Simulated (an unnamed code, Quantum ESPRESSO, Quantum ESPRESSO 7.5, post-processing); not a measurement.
## Ga chain with one atom pushed 1.0 Å aside at constant bond length: ballistic transmission

How well does the junction conduct in the ballistic limit? It is: Ga chain with one atom pushed 1.0 Å aside at constant bond length.

Method: plane-wave DFT, PBEsol, GBRV ultrasoft pseudopotentials (cross-check by the unnamed code with PAW datasets), in Quantum ESPRESSO 7.5.

Report form: the programs' logs are mostly left out.

### Step 1. Starting point

The cell holds 11 atoms: 11 Ga. Cell: a = 7.500 Å, b = 7.500 Å, c = 27.641 Å, α = 90.0°, β = 90.0°, γ = 90.0°. Regions: left lead, 5 atoms (5 Ga); channel, 1 atom (1 Ga); right lead, 5 atoms (5 Ga). Vacuum lies along a and b. The structure is stacked along c, and the current runs across the ab planes.

### Step 2. SCF with pw.x

One periodic cell holds a stretch of lead, the junction and more lead; the atoms stay as built.

Input file scf.in:

```
&control
  prefix = 'scf'
  outdir = './out'
  pseudo_dir = './pseudo'
  calculation = 'scf'
  tprnfor = .true.
/
&system
  ibrav = 0
  nat = 11
  ntyp = 1
  ecutwfc = 34
  ecutrho = 170
  occupations = 'smearing'
  smearing = 'mv'
  degauss = 0.01
/
&electrons
  conv_thr = 1e-07
  mixing_beta = 0.25
  electron_maxstep = 120
  mixing_mode = 'local-TF'
/
ATOMIC_SPECIES
  Ga  69.7230  ga_pbesol_v1.4.uspp.F.UPF
CELL_PARAMETERS angstrom
  7.50000000000000 0.00000000000000 0.00000000000000
  0.00000000000000 7.50000000000000 0.00000000000000
  0.00000000000000 0.00000000000000 27.64148164229596
ATOMIC_POSITIONS crystal
  Ga  0.500000000000 0.500000000000 0.000000000000
  Ga  0.500000000000 0.500000000000 0.092252652481
  Ga  0.500000000000 0.500000000000 0.184505304962
  Ga  0.500000000000 0.500000000000 0.276757957442
  Ga  0.500000000000 0.500000000000 0.369010609923
  Ga  0.633333333000 0.500000000000 0.453873673760
  Ga  0.500000000000 0.500000000000 0.538736737596
  Ga  0.500000000000 0.500000000000 0.630989390077
  Ga  0.500000000000 0.500000000000 0.723242042558
  Ga  0.500000000000 0.500000000000 0.815494695038
  Ga  0.500000000000 0.500000000000 0.907747347519
K_POINTS automatic
  1 1 3 0 0 0
```

The run is started by

```bash
OMP_NUM_THREADS=1 mpirun -n 4 pw.x -nk 1 -in scf.in > scf.out
```

Hardware: 4 MPI ranks of Arm Neoverse V2, shared host.

This step gave:

| Item | Value |
| --- | --- |
| free energy | -62090.9651 eV |
| Fermi energy | -1.792 eV |

The run needed 20 iterations to bring the estimated error under 1e-07 Ry; the largest force on any atom, held or free, is 0.12 eV/Å.

### Step 3. Transmission with pwcond.x

prefixt takes both regions from one run: the lead from 0 to bdl, the scattering region from bdl to bds (units of alat). ikind = 1 puts the same lead on both sides. The program's T_tot counts both spins in a run without spin; the tables below give T per spin.

Input file cond.in:

```
&inputcond
  outdir = './out'
  prefixt = 'scf'
  tran_file = 'cond.dat'
  bdl = 0.6800000000
  bds = 3.6855308853
  ikind = 1
  ewind = 4.0
  epsproj = 1e-05
  nz1 = 7
  energy0 = 2.0
  denergy = -0.1
/
1
  0.00000000 0.00000000 1.00000000
41
```

The run is started by

```bash
OMP_NUM_THREADS=1 mpirun -n 4 pwcond.x -in cond.in > cond.out
```

Read from the output:

| Item | Value |
| --- | --- |
| lead channels at the Fermi level, one spin | 3 |
| transmission at the Fermi level, one spin | 2.421 |
| conductance | 2.421 G₀ |

Per spin. Open channels against energy, zero at the Fermi level:

```tsv
energy (eV)	open channels
-2.00	1
-1.90	1
-1.80	1
-1.70	1
-1.60	1
-1.50	0
-1.40	1
-1.20	1
-1.10	1
-1.00	1
-0.90	1
-0.80	1
-0.70	1
-0.60	1
-0.50	1
-0.40	1
-0.30	1
-0.20	3
-0.10	3
0.00	3
0.10	3
0.20	3
0.30	3
0.40	3
0.50	3
0.60	3
0.70	3
0.80	3
0.90	3
1.00	3
1.10	3
1.20	3
1.40	3
1.50	3
1.60	3
1.70	3
1.80	3
1.90	3
2.00	3
```

Per spin. Transmission against energy, zero at the Fermi level:

```tsv
energy (eV)	transmission
-2.00	0.934
-1.90	0.925
-1.70	0.895
-1.60	0.858
-1.40	0.720
-1.30	0.863
-1.20	0.841
-1.00	0.782
-0.90	0.745
-0.80	0.701
-0.60	0.583
-0.50	0.503
-0.30	0.287
-0.20	1.73
-0.10	2.32
0.00	2.42
0.10	2.48
0.20	2.52
0.30	2.56
0.50	2.63
0.60	2.67
0.80	2.73
0.90	2.75
1.00	2.78
1.20	2.81
1.30	2.75
1.40	2.84
1.60	2.85
1.70	2.85
1.90	2.83
2.00	2.81
```

At no point does T exceed the number of channels.

### Step 4. Transmission with pwcond.x, with ewind = 2.0 and epsproj = 0.001

How much does a setting matter? One run is repeated with a change.

Input file cond.w.in:

```
&inputcond
  outdir = './out'
  prefixt = 'scf'
  tran_file = 'cond.w.dat'
  bdl = 0.6800000000
  bds = 3.6855308853
  ikind = 1
  ewind = 2.0
  epsproj = 0.001
  nz1 = 7
  energy0 = 2.0
  denergy = -0.1
/
1
  0.00000000 0.00000000 1.00000000
41
```

The run is started by

```bash
OMP_NUM_THREADS=1 mpirun -n 4 pwcond.x -in cond.w.in > cond.w.out
```

The changed values were drawn from a wide range, not chosen for quality; the comparison shows what they did here together.

Beside the run it was changed from:

```tsv
quantity	this run	unchanged run	difference
transmission at the Fermi level, one spin	2.411	2.421	-0.010
lead channels at the Fermi level, one spin	3	3	0
```

Over all energies T moves by up to 0.30, at -1.4 eV.

The physical values in this table move by up to 0.43 %.

### Step 5. Transmission with pwcond.x, with kind = 1

Another try, with an input changed as a hurried user might.

cond.bad.in is the input of step 3 with these lines changed:

```diff
@@ -3,3 +3,3 @@
   prefixt = 'scf'
-  tran_file = 'cond.dat'
+  tran_file = 'cond.bad.dat'
   bdl = 0.6800000000
@@ -10,2 +10,3 @@
   nz1 = 7
+  kind = 1
   energy0 = 2.0
```

The run is started by

```bash
OMP_NUM_THREADS=1 mpirun -n 4 pwcond.x -in cond.bad.in > cond.bad.out
```

The program refused the input before any cycle.

A key was misspelt on purpose.

The message: “do_cond (5010): reading inputcond namelist”. The namelist reader stops at a key that the namelist doesn't hold; the line has to be put right or, where the proper key already stands in the input, deleted.

### Step 6. The same in the unnamed code

As a check, the same structure is run in the unnamed code.

Level of this step: plane-wave DFT, PBEsol, unnamed-code PAW (unnamed code).

Input file input.yaml:

```yaml
crystal:
  lattice:
    - [7.5, 0.0, 0.0]
    - [0.0, 7.5, 0.0]
    - [0.0, 0.0, 27.6414816423]
  atoms:
    - { symbol: Ga, position: [0.5, 0.5, 0.0] }
    - { symbol: Ga, position: [0.5, 0.5, 0.0922526525] }
    - { symbol: Ga, position: [0.5, 0.5, 0.184505305] }
    - { symbol: Ga, position: [0.5, 0.5, 0.2767579574] }
    - { symbol: Ga, position: [0.5, 0.5, 0.3690106099] }
    - { symbol: Ga, position: [0.633333333, 0.5, 0.4538736738] }
    - { symbol: Ga, position: [0.5, 0.5, 0.5387367376] }
    - { symbol: Ga, position: [0.5, 0.5, 0.6309893901] }
    - { symbol: Ga, position: [0.5, 0.5, 0.7232420426] }
    - { symbol: Ga, position: [0.5, 0.5, 0.815494695] }
    - { symbol: Ga, position: [0.5, 0.5, 0.9077473475] }
kpoints:
  mp_grid: { grid: [1, 1, 4] }
hamiltonian:
  xc: pbesol
scf:
  occupations: { method: fermi_dirac, width: 0.1 }
  convergence: { dr2_threshold: 1.0e-08 }
output:
  transmission:
    leads: [[0, 1]]
    e_range: [-2.0, 2.0]
    de: 0.05
    kmesh: [1, 1]
    reduced_basis: true
  write_potential: true
  write_density: true
  volumetric_format: npy
  elf: true
```

The run is started by

```bash
dft run input.yaml --threads 4 --pin off --max-ram 8192MiB --backend cpu --events-out ev --progress --plain --runs-dir out
```

Wall time 39 s (4 threads); peak memory 1.8 GiB.

This step gave:

```
free energy                                  : -41157.9777 eV
energy at zero smearing                      : -41157.6553 eV
smearing term TS                             : 0.6449 eV
Fermi energy                                 : -1.952 eV
symmetry operations                          : 4
transmission at the Fermi level, one spin    : 2.446
step of the lead's Hamiltonian over a period : 11.4 meV
```

Per spin. Transmission against energy, zero at the Fermi level:

```tsv
energy (eV)	transmission
-2.000	0.929
-1.800	0.907
-1.600	0.833
-1.400	0.850
-1.350	0.852
-1.200	0.823
-1.000	0.764
-0.800	0.678
-0.600	0.548
-0.400	0.352
-0.200	2.00
0.000	2.45
0.200	2.55
0.400	2.62
0.600	2.69
0.800	2.74
1.000	2.78
1.200	2.82
1.400	2.84
1.600	2.85
1.800	2.84
2.000	2.80
```

Per spin. The open channels by energy, zero at the Fermi level:

```tsv
energy (eV)	open channels
-2.00	1
-1.85	1
-1.70	1
-1.60	1
-1.45	1
-1.30	1
-1.15	1
-1.05	1
-0.90	1
-0.75	1
-0.60	1
-0.50	1
-0.35	1
-0.20	3
-0.05	3
0.00	3
0.05	3
0.20	3
0.35	3
0.50	3
0.60	3
0.75	3
0.90	3
1.05	3
1.15	3
1.30	3
1.45	3
1.60	3
1.70	3
1.85	3
2.00	3
```

Electrostatic potential energy in the ca plane at fractional y = 0.500, with atoms of Ga within 0.2 Å of it. With pseudopotentials it is smooth inside the atoms' cores, unlike the true potential.

Ten even steps from '0' (-26 eV) to '9' (2 eV), each cell a mean:
```
99999999999999999999999999999999999999999999
99999999999999999999999999999999999999999999
99999999999999999999999999999999999999999999
99889999999999999999999999999999999999999999
87556899999999999999999999999999999999999999
62002689999999999999999999999999999999999999
40000488878899887889988788998878899887889987
40000476324688632478863247886324788632478863
61001573000377200037720004772000476200047620
76446761000166100016510002651000265000026500
88888871000276100027610002761000376100037610
99999985101587410158741015874102687410268741
99999998666898865689986568987657898765789876
99999999888999988899998889999889999988999998
99999999999999999999999999999999999999999999
99999999999999999999999999999999999999999999
99999999999999999999999999999999999999999999
99999999999999999999999999999999999999999999
99999999999999999999999999999999999999999999
99999999999999999999999999999999999999999999
```
Columns run along c (16.0 Å, from fractional 0.42 to 1.00 of the cell; values clipped at the 3rd and 97th percentile), rows up along a (7.5 Å). Atoms in or near the plane, at fractional coordinates: Ga at (0.45, 0.63), Ga at (0.54, 0.50), Ga at (0.63, 0.50), Ga at (0.72, 0.50), Ga at (0.82, 0.50), Ga at (0.91, 0.50).

ELF in the ca plane at fractional y = 0.500, with atoms of Ga within 0.2 Å of it. It is the smooth field of the valence electrons, not physical close to the nuclei.

Ten even steps from '0' (0.00) to '9' (0.68), each cell a mean:
```
23443210000000000000000000000000000000000000
57887531000000000000000000000000000000000000
89999852100000011000001111000111000011100001
99889974211111222211112222111222111222211112
86556875322123344332234543323444322345432234
64334686433334666554456665445666544566654456
53112577544556765565665567666556666665665666
52112576434477544457654446775444676544467654
63223675212477421257642135764213576421357642
74334774131477313147631314763131476313147631
75445764111476411147641114764112576311257631
74334775434577433458753345764334576433457643
63223687555666544567765456666545666554566665
52112578777654555665566666556666655666665566
31111356765422344443445554334565433455543345
10000134443211122222223332222343211233321223
00000001111000011111111111111121111111111111
00000000000000000000000000000000000000000000
00000000000000000000000000000000000000000000
00000000000000000000000000000000000000000000
```
Columns run along c (16.0 Å, from fractional 0.42 to 1.00 of the cell), rows up along a (7.5 Å). Atoms in or near the plane, at fractional coordinates: Ga at (0.45, 0.63), Ga at (0.54, 0.50), Ga at (0.63, 0.50), Ga at (0.72, 0.50), Ga at (0.82, 0.50), Ga at (0.91, 0.50).

The unnamed code finds T = 2.45 against pwcond's 2.42.

### Step 7. All levels side by side

All levels:

```tsv
step	T at the Fermi level (per spin)	conductance (G0)	r.m.s. T(E) from the first	CPU time of the step (s)	peak memory (GiB)
unnamed code	2.446	-	0	144.1	1.807
pwcond	2.421	2.421	0.05356	-	-
pwcond, changed setting	2.411	2.411	0.08734	-	-
```

Per spin. Transmission against energy, zero at the Fermi level:

```tsv
energy (eV)	unnamed code	pwcond	pwcond, changed setting
-2.00	0.929	0.934	0.935
-1.90	0.919	0.925	0.925
-1.70	0.889	0.895	0.897
-1.60	0.833	0.858	0.866
-1.40	0.850	0.720	0.424
-1.30	0.844	0.863	0.864
-1.20	0.823	0.841	0.841
-1.00	0.764	0.782	0.783
-0.90	0.725	0.745	0.746
-0.80	0.678	0.701	0.703
-0.60	0.548	0.583	0.585
-0.50	0.460	0.503	0.506
-0.30	0.222	0.287	0.291
-0.20	2.00	1.73	1.73
-0.10	2.33	2.32	2.31
0.00	2.45	2.42	2.41
0.10	2.51	2.48	2.47
0.20	2.55	2.52	2.51
0.30	2.59	2.56	2.55
0.50	2.66	2.63	2.63
0.60	2.69	2.67	2.66
0.80	2.74	2.73	2.73
0.90	2.76	2.75	2.75
1.00	2.78	2.78	2.78
1.20	2.82	2.81	2.81
1.30	2.83	2.75	2.66
1.40	2.84	2.84	2.84
1.60	2.85	2.85	2.85
1.70	2.85	2.85	2.85
1.90	2.83	2.83	2.83
2.00	2.80	2.81	2.81
```

### Step 8. A check by hand

G = 2.42 × 77.48 µS = 188 µS a cell, a resistance of 5.33 kΩ.

### Step 9. What came out

| Property | Result |
| --- | --- |
| conductance from T at the Fermi level, a cell (G₀ = 2e²/h) | 2.42 G₀ |
| lead channels per spin | 3.00 |
| the same conductance by the unnamed code | 2.45 G₀ |

In words: The junction conducts 2.42 G₀ a cell at the Fermi level (PBEsol, GBRV ultrasoft). At the Fermi level the junction passes 81 % of what the leads offer. At the Fermi level pwcond and the unnamed code differ by 1.0 %, a close match. Over -2 to 2 eV, T lies between 0 and 2.9 per spin. The geometry is as built, not relaxed, and the leads are short.

[Logs are printed without paths, hosts, clocks, repeated set-up lines and the standing remarks that a program may print on its own settings, such as how far it seeks lower states.]

[Hosts, paths, dates, database ids (printed as entryN), source tags and the programs' standing remarks are cut or masked in the printed files.]

[Maps of the electrostatic potential energy from the unnamed code leave out the sawtooth potential of an applied field or a dipole correction, so their vacuum need not be flat; planar profiles and work functions include it.]
